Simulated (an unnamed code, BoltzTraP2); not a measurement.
# Rb3TeBr (invented, antiperovskite type): deformation potentials from strained cells

Aim: how do the band edges of Rb3TeBr (invented, antiperovskite type) move and split under small strains? The cell was relaxed beforehand at this level; its volume lies 20.3 % under that of the starting entry.

Main program and level: unnamed code; DFT PBE, scalar-relativistic, plane waves, PAW.

## Step 1: Set-up

Symmetry: Pm-3m, No. 221, cubic system. The conventional cell has a = 6.917 Å, b = 6.917 Å, c = 6.917 Å, α = 90.00°, β = 90.00°, γ = 90.00°. Br has 12 Rb at 4.89 Å nearest. Te has 6 Rb at 3.46 Å nearest. Nearest to Rb lie 2 Te at 3.46 Å. Farther neighbours and most contacts between anions are not listed.

## Step 2: Tighter thresholds

The runs that follow take small differences, which need a base closer to rest than an ordinary relaxation gives.

input.yaml reads:

```yaml
crystal:
  lattice:
    - [6.9172244637, 0.0, 0.0]
    - [0.0, 6.9172244637, 0.0]
    - [0.0, 0.0, 6.9172244637]
  atoms:
    - { symbol: Br, position: [0.0, 0.0, 0.0] }
    - { symbol: Te, position: [0.5, 0.5, 0.5] }
    - { symbol: Rb, position: [0.5, 0.5, 0.0] }
    - { symbol: Rb, position: [0.5, 0.0, 0.5] }
    - { symbol: Rb, position: [0.0, 0.5, 0.5] }
kpoints:
  mp_grid: { grid: [4, 4, 4] }
hamiltonian:
  xc: pbe
scf:
  occupations: { method: fixed }
output:
  forces: true
  stress: true
  eigenvalues: true
relax:
  adjacent_minimum: "off"
  f_tol: 0.001
  max_steps: 60
  cell: { stress_tol: 0.01 }
```

On the command line:

```sh
> dft run input.yaml --threads 4 --pin off --max-ram 9216MiB --backend cpu --events-out ev --progress --plain --runs-dir out
```

Numbers of over 12 decimals in the logs are rounded to 6 here.

Log:

```text
Engine: dft, x86_64-unknown-linux-gnu
Pseudopotentials: kind: paw
Pseudopotential: Br, paw, valence charge 7, recommended cutoff 420 eV (normal), Br.paw
Pseudopotential: Te, paw, valence charge 16, recommended cutoff 420 eV (normal), Te.paw
Pseudopotential: Rb, paw, valence charge 9, recommended cutoff 420 eV (normal), Rb.paw
Functional definition: PBE
  parameter kappa = 0.804
[...]
cell:  # Å, volume = 330.8594 Å³
    - [6.916417, 0, 0]
    - [0, 6.916417, 0]
    - [0, 0.0, 6.916417]
  atoms:
    - { symbol: Br, position: [0, 0, 0] }
    - { symbol: Te, position: [0.500000, 0.500000, 0.500000] }
    - { symbol: Rb, position: [0.500000, 0.500000, 0] }
    - { symbol: Rb, position: [0.500000, 0, 0.500000] }
    - { symbol: Rb, position: [0, 0.500000, 0.500000] }
[key lines of the parts left out:]
SCF converged after 8 iterations
Free energy (F): -19570.543582 eV
Fermi energy:    1.078368 eV
P = ⅓ Tr σ = -0.0085 GPa (-0.085 kbar)
```

Elapsed: 4.1 s, on 4 threads of Intel Xeon Platinum 8488C (Sapphire Rapids), shared host; peak memory 0.72 GiB; 15 s of CPU time.

Little changed from the start: no atom moved by 0.005 Å and no cell edge by 0.1 %.

Numbers from this step:

| Quantity | Value |
| --- | --- |
| free energy | -19570.5436 eV |
| pressure | -0.008512 GPa |
| energy per atom | -3914.1087 eV |
| volume per atom | 66.17 Å³ |
| VBM k | 0, 0, 0 |
| CBM k | 0, 0, 0 |
| gap on the ground-state mesh | 1.576 eV |
| direct gap on the ground-state mesh | 1.576 eV |

## Step 3: Effective masses

Central differences along 13 directions give the curvature at each extremum. Two step lengths are used, which the caption names.

input.yaml reads:

```yaml
crystal:
  lattice:
    - [6.9164165111, 0.0, 0.0]
    - [0.0, 6.9164165111, 0.0]
    - [0.0, 0.0, 6.9164165111]
  atoms:
    - { symbol: Br, position: [0.0, 0.0, 0.0] }
    - { symbol: Te, position: [0.5, 0.5, 0.5] }
    - { symbol: Rb, position: [0.5, 0.5, 0.0] }
    - { symbol: Rb, position: [0.5, 0.0, 0.5] }
    - { symbol: Rb, position: [0.0, 0.5, 0.5] }
kpoints:
  mp_grid: { grid: [4, 4, 4] }
hamiltonian:
  xc: pbe
scf:
  occupations: { method: gaussian, width: 0.01 }
  n_extra_bands: 11
output:
  eigenvalues: true
  eigenstates:
    kpoints:
      - [0.0, 0.0, 0.0]
      - [0.008806255, 0.0, 0.0]
      - [0.0, 0.008806255, 0.0]
      - [0.0, 0.0, 0.008806255]
      - [0.006226963, 0.006226963, 0.0]
      - [0.006226963, -0.006226963, 0.0]
      - [0.006226963, 0.0, 0.006226963]
      - [0.006226963, 0.0, -0.006226963]
      [... 98 more points cut here ...]
checkpoint:
  read: start.run
  write: ck
  compress: false
  write_wavefunctions: false
  write_every: 100000
```

Log:

```text
Warning: checkpoint.read: basis.xc_grid differs: saved 2, current 1 (points along each axis for each point of the dense box; where the key is left out runs that use forces, runs that use the stress, dielectric runs by a finite field, finite-displacement phonons, runs of phonons.displacement_patterns under a GGA or a meta-GGA, phonons by method: dfpt, dielectric runs by the response, runs on support functions, runs on [...]
[...]
--- Band table (eV; the first three rows and the last of 10) ---
  k-point 0: bands = [... 21 lower, -0.1142, 1.0783, 1.0783, 1.0783, 2.6535, 4.5598, 4.5598, 5.0788, ... 7 higher]
  k-point 1: bands = [... 21 lower, -0.1138, 0.6817, 1.0425, 1.0425, 3.0505, 4.5657, 4.8240, 5.1724, ... 7 higher]
  k-point 2: bands = [... 21 lower, -0.1133, 0.3565, 1.0079, 1.0079, 3.8441, 3.9216, 5.2920, 5.3698, ... 7 higher]
  k-point 9: bands = [... 21 lower, -0.1493, 0.2795, 0.2795, 0.2795, 4.9745, 5.1658, 5.1658, 5.1658, ... 7 higher]
[key lines of the parts left out:]
SCF converged after 2 iterations
Free energy (F): -19570.543775 eV
Fermi energy:    1.865973 eV
```

The job ended after 9.4 s (4 threads; peak memory 0.99 GiB).

This step gave:

* free energy: -19570.5438 eV
* energy per atom: -3914.1088 eV
* gap: 1.575 eV
* gap on the ground-state mesh: 1.575 eV
* direct gap on the ground-state mesh: 1.575 eV
* least direct gap at the extrema: 1.575 eV

Principal masses from central differences at 0.008 and 0.03 1/Å; none where several bands meet, where no mass tensor could be fitted or where the gap at the point is too small for a parabola. Band extrema:

| band | point | k1 | k2 | k3 | valleys in the zone | degeneracy | E - E_VBM (eV) | direct gap there (eV) | m1 (m_e) | m2 (m_e) | m3 (m_e) | DOS mass of one valley (m_e) | conductivity mass (m_e) | non-parabolicity (1/eV) |
| --- | --- | --- | --- | --- | --- | --- | --- | --- | --- | --- | --- | --- | --- | --- |
| conduction | Γ | 0 | 0 | 0 | 1 | 1 | 1.575 | 1.575 | 0.407 | 0.407 | 0.407 | 0.407 | 0.407 | - |
| valence | Γ | 0 | 0 | 0 | 1 | 3 | 0 | 1.575 | - | - | - | - | - | - |

The refined gap is 1.575 eV, within a few meV of the value on the ground-state mesh. The valence top is threefold here, which spin–orbit coupling would split.

## Step 4: Strained cell: uniform, +0.5 %

Uniform scaling of the cell gives the volume potentials and the stiffness against it.

The cell differs from the one that the last finished run ended in (a 6.916 → 6.951 Å, b 6.916 → 6.951 Å, c 6.916 → 6.951 Å).

input.yaml reads:

```yaml
crystal:
  lattice:
    - [6.9509985937, 0.0, 0.0]
    - [0.0, 6.9509985937, 0.0]
    - [0.0, 0.0, 6.9509985937]
  atoms:
    - { symbol: Br, position: [0.0, 0.0, 0.0] }
    - { symbol: Te, position: [0.5, 0.5, 0.5] }
    - { symbol: Rb, position: [0.5, 0.5, 0.0] }
    - { symbol: Rb, position: [0.5, 0.0, 0.5] }
    - { symbol: Rb, position: [0.0, 0.5, 0.5] }
kpoints:
  mp_grid: { grid: [4, 4, 4] }
hamiltonian:
  xc: pbe
scf:
  occupations: { method: gaussian, width: 0.01 }
  n_extra_bands: 9
output:
  forces: true
  stress: true
  eigenvalues: true
  eigenstates: { kpoints: [[0.0, 0.0, 0.0], [0.0, 0.0, 0.0]] }
  write_potential: true
  volumetric_format: npy
```

Log:

```text
[...]
Crystal: 5 atoms, lattice volume = 335.847 Å³
Basis set: ecut = 420 eV, 6619 PW (Γ), exchange–correlation on 96×96×96 points (8 copies of the dense FFT grid, shifted against one another)
Bands: 34, of which v1, the nominal top of the filled ones, is band 25 counted from 1 (24 counted from 0)
Symmetry: 48 space group operations
[...]
k-points: 10 of 64
[...]
k-point 0: bands = [... 21 lower, -0.1630, 0.9967, 0.9967, 0.9967, 2.5767, 4.4804, 4.4804, 5.0093, ... 5 higher]
  k-point 1: bands = [... 21 lower, -0.1624, 0.6119, 0.9624, 0.9624, 2.9683, 4.4789, 4.7419, 5.1018, ... 5 higher]
  k-point 2: bands = [... 21 lower, -0.1617, 0.2961, 0.9292, 0.9292, 3.7454, 3.8398, 5.2197, 5.2901, ... 5 higher]
  k-point 9: bands = [... 21 lower, -0.1970, 0.2231, 0.2231, 0.2231, 4.8973, 5.0704, 5.0704, 5.0704, ... 5 higher]
[key lines of the parts left out:]
SCF converged after 6 iterations
Free energy (F): -19570.541630 eV
Fermi energy:    1.786755 eV
P = ⅓ Tr σ = -0.1157 GPa (-1.157 kbar)
```

Elapsed: 1.7 s, on 4 threads; peak memory 0.72 GiB.

From the run's Fermi level; bands 1 to 25 are filled. Levels at the listed points:

| k1 | k2 | k3 | band 23 (eV) | band 24 (eV) | band 25 (eV) | band 26 (eV) | band 27 (eV) | band 28 (eV) |
| --- | --- | --- | --- | --- | --- | --- | --- | --- |
| 0 | 0 | 0 | -0.79 | -0.79 | -0.79 | 0.79 | 2.694 | 2.694 |
| 0 | 0 | 0 | -0.79 | -0.79 | -0.79 | 0.79 | 2.694 | 2.694 |

The pressure is -0.12 GPa.

The run ends at a pressure of -0.12 GPa.

## Step 5: Strained cell: uniform, -0.5 %

The opposite sign, so that central differences cancel the even orders.

The cell differs from the one that the last finished run ended in (a 6.951 → 6.882 Å, b 6.951 → 6.882 Å, c 6.951 → 6.882 Å).

input.yaml, as its differences from that of step 4:

```diff
@@ -2,5 +2,5 @@
   lattice:
-    - [6.9509985937, 0.0, 0.0]
-    - [0.0, 6.9509985937, 0.0]
-    - [0.0, 0.0, 6.9509985937]
+    - [6.8818344286, 0.0, 0.0]
+    - [0.0, 6.8818344286, 0.0]
+    - [0.0, 0.0, 6.8818344286]
   atoms:
```

Log:

```text
[...]
Crystal: 5 atoms, lattice volume = 325.921 Å³
Basis set: ecut = 420 eV, 6403 PW (Γ), exchange–correlation on 96×96×96 points (8 copies of the dense FFT grid, shifted against one another)
Bands: 34, of which v1, the nominal top of the filled ones, is band 25 counted from 1 (24 counted from 0)
Symmetry: 48 space group operations
[...]
k-points: 10 of 64
[...]
k-point 0: bands = [... 21 lower, -0.0640, 1.1623, 1.1623, 1.1623, 2.7328, 4.6423, 4.6423, 5.1492, ... 5 higher]
  k-point 1: bands = [... 21 lower, -0.0638, 0.7535, 1.1249, 1.1249, 3.1353, 4.6555, 4.9092, 5.2441, ... 5 higher]
  k-point 2: bands = [... 21 lower, -0.0635, 0.4186, 1.0888, 1.0888, 3.9454, 4.0064, 5.3652, 5.4535, ... 5 higher]
  k-point 9: bands = [... 21 lower, -0.1002, 0.3373, 0.3373, 0.3373, 5.0530, 5.2625, 5.2625, 5.2625, ... 5 higher]
[key lines of the parts left out:]
SCF converged after 6 iterations
Free energy (F): -19570.542090 eV
Fermi energy:    1.947601 eV
P = ⅓ Tr σ = 0.1066 GPa (1.066 kbar)
```

The job ended after 1.7 s (4 threads; peak memory 0.71 GiB).

From the run's Fermi level; bands 1 to 25 are filled. Levels at the listed points:

| k1 | k2 | k3 | band 23 (eV) | band 24 (eV) | band 25 (eV) | band 26 (eV) | band 27 (eV) | band 28 (eV) |
| --- | --- | --- | --- | --- | --- | --- | --- | --- |
| 0 | 0 | 0 | -0.7853 | -0.7853 | -0.7853 | 0.7852 | 2.695 | 2.695 |
| 0 | 0 | 0 | -0.7853 | -0.7853 | -0.7853 | 0.7852 | 2.695 | 2.695 |

The pressure is 0.11 GPa.

The run ends at a pressure of 0.11 GPa.

## Step 6: Strained cell: along z, +0.5 %

A stretch along z lowers the symmetry: it can split degenerate edges and shift valleys on the z axis against those on x and y.

The cell differs from the one that the last finished run ended in (a 6.882 → 6.916 Å, b 6.882 → 6.916 Å, c 6.882 → 6.951 Å).

input.yaml, as its differences from that of step 5:

```diff
@@ -2,5 +2,5 @@
   lattice:
-    - [6.8818344286, 0.0, 0.0]
-    - [0.0, 6.8818344286, 0.0]
-    - [0.0, 0.0, 6.8818344286]
+    - [6.9164165111, 0.0, 0.0]
+    - [0.0, 6.9164165111, 0.0]
+    - [0.0, 0.0, 6.9509985937]
   atoms:
```

Log:

```text
[...]
Crystal: 5 atoms, lattice volume = 332.514 Å³
Basis set: ecut = 420 eV, 6531 PW (Γ), exchange–correlation on 96×96×96 points (8 copies of the dense FFT grid, shifted against one another)
Bands: 34, of which v1, the nominal top of the filled ones, is band 25 counted from 1 (24 counted from 0)
Symmetry: 16 space group operations
[...]
k-points: 18 of 64
[...]
k-point 0: bands = [... 21 lower, -0.1301, 1.0409, 1.0560, 1.0560, 2.6281, 4.5235, 4.5443, 5.0541, ... 5 higher]
  k-point 1: bands = [... 21 lower, -0.1296, 0.6560, 1.0216, 1.0216, 3.0219, 4.5268, 4.8054, 5.1496, ... 5 higher]
  k-point 2: bands = [... 21 lower, -0.1291, 0.3402, 0.9883, 0.9883, 3.8029, 3.8934, 5.2656, 5.3460, ... 5 higher]
  k-point 17: bands = [... 21 lower, -0.1647, 0.2592, 0.2592, 0.2634, 4.9486, 5.1301, 5.1301, 5.1414, ... 5 higher]
[key lines of the parts left out:]
SCF converged after 6 iterations
Free energy (F): -19570.542973 eV
Fermi energy:    1.842060 eV
P = ⅓ Tr σ = -0.0446 GPa (-0.446 kbar)
```

It took 2.6 s on 4 threads; peak memory 0.75 GiB.

From the run's Fermi level; bands 1 to 25 are filled. Levels at the listed points:

| k1 | k2 | k3 | band 23 (eV) | band 24 (eV) | band 25 (eV) | band 26 (eV) | band 27 (eV) | band 28 (eV) |
| --- | --- | --- | --- | --- | --- | --- | --- | --- |
| 0 | 0 | 0 | -0.8012 | -0.786 | -0.786 | 0.786 | 2.681 | 2.702 |
| 0 | 0 | 0 | -0.8012 | -0.786 | -0.786 | 0.786 | 2.681 | 2.702 |

At this level the gap is 1.57 eV on the k-mesh of the self-consistent run, which can miss the band edges.

## Step 7: Strained cell: along z, -0.5 %

The same strain reversed: the difference of the two runs gives the linear term.

The cell differs from the one that the last finished run ended in (c 6.951 → 6.882 Å).

input.yaml, as its differences from that of step 6:

```diff
@@ -4,3 +4,3 @@
     - [0.0, 6.9164165111, 0.0]
-    - [0.0, 0.0, 6.9509985937]
+    - [0.0, 0.0, 6.8818344286]
   atoms:
```

Log:

```text
[...]
Crystal: 5 atoms, lattice volume = 329.205 Å³
Basis set: ecut = 420 eV, 6435 PW (Γ), exchange–correlation on 96×96×96 points (8 copies of the dense FFT grid, shifted against one another)
Bands: 34, of which v1, the nominal top of the filled ones, is band 25 counted from 1 (24 counted from 0)
Symmetry: 16 space group operations
[...]
k-points: 18 of 64
[...]
k-point 0: bands = [... 21 lower, -0.0965, 1.1008, 1.1008, 1.1168, 2.6801, 4.5774, 4.5983, 5.0991, ... 5 higher]
  k-point 1: bands = [... 21 lower, -0.0977, 0.7081, 1.0635, 1.0635, 3.0802, 4.6065, 4.8447, 5.1952, ... 5 higher]
  k-point 2: bands = [... 21 lower, -0.0972, 0.3731, 1.0275, 1.0275, 3.8864, 3.9514, 5.3184, 5.3965, ... 5 higher]
  k-point 17: bands = [... 21 lower, -0.1327, 0.2959, 0.2999, 0.2999, 5.0005, 5.1900, 5.2018, 5.2018, ... 5 higher]
[key lines of the parts left out:]
SCF converged after 6 iterations
Free energy (F): -19570.543126 eV
Fermi energy:    1.898439 eV
P = ⅓ Tr σ = 0.0295 GPa (0.295 kbar)
```

Wall time 2.6 s (4 threads); peak memory 0.73 GiB; 9.4 s of CPU time.

From the run's Fermi level; bands 1 to 25 are filled. Levels at the listed points:

| k1 | k2 | k3 | band 23 (eV) | band 24 (eV) | band 25 (eV) | band 26 (eV) | band 27 (eV) | band 28 (eV) |
| --- | --- | --- | --- | --- | --- | --- | --- | --- |
| 0 | 0 | 0 | -0.7976 | -0.7976 | -0.7816 | 0.7816 | 2.679 | 2.7 |
| 0 | 0 | 0 | -0.7976 | -0.7976 | -0.7816 | 0.7816 | 2.679 | 2.7 |

The run ends at a pressure of 0.03 GPa.

(Continued in part 2 of 2.)

[Launcher and loader lines and one remark on files are left out of these logs.]

[Logs are printed without paths, hosts, clocks, repeated set-up lines and the standing remarks that a program may print on its own settings, such as how far it seeks lower states.]

[Hosts, paths, dates, database ids (printed as entryN), source tags and the programs' standing remarks are cut or masked in the printed files.]
